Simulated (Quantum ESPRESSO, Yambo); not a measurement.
An input for Quantum ESPRESSO 7.5 (SnS (puckered monolayer (GeS type))):

```
&control
  calculation = 'scf'
  prefix = 'x'
  outdir = 'o'
  pseudo_dir = 'pseudo'
/
&system
  ibrav = 0
  nat = 4
  ntyp = 2
  ecutwfc = 84.0
  nbnd = 34
  force_symmorphic = .true.
/
&electrons
  conv_thr = 1e-10
  electron_maxstep = 80
  mixing_beta = 0.5
/
ATOMIC_SPECIES
  Sn 118.71 Sn.upf
  S 32.06 S.upf
CELL_PARAMETERS angstrom
  4.3796445565 0.0000000000 0.0000000000
  0.0000000000 4.1655332934 0.0000000000
  0.0000000000 0.0000000000 14.0000000000
ATOMIC_POSITIONS crystal
  Sn 0.0961780304 0.0000000000 0.6001506847
  S 0.5038219695 0.5000000000 0.5829102656
  Sn 0.5961780304 0.5000000000 0.3998532217
  S 0.0038219695 0.0000000000 0.4170936408
K_POINTS automatic
  8 8 1 0 0 0
```

```sh
OMP_NUM_THREADS=1 mpirun -n 4 pw.x -nk 4 -in pw.in > pw.out
```

**Question.** Estimate wall time and host memory on 4 MPI ranks of Arm Neoverse V2, shared host.

It took 77 s; on shared hardware allow 38 s to 2.6 min. Peak host memory was 1.1 GiB.

[Paths, hosts, dates, memory and timing lines, banners, echoed tables and standing remarks are left out of the program output.]

[Logs are printed without paths, hosts, clocks, repeated set-up lines and the standing remarks that a program may print on its own settings, such as how far it seeks lower states.]

[Runs of the session that timed out or met a known fault of the program may be left out.]

[Hosts, paths, dates, database ids (printed as entryN), source tags and the programs' standing remarks are cut or masked in the printed files.]
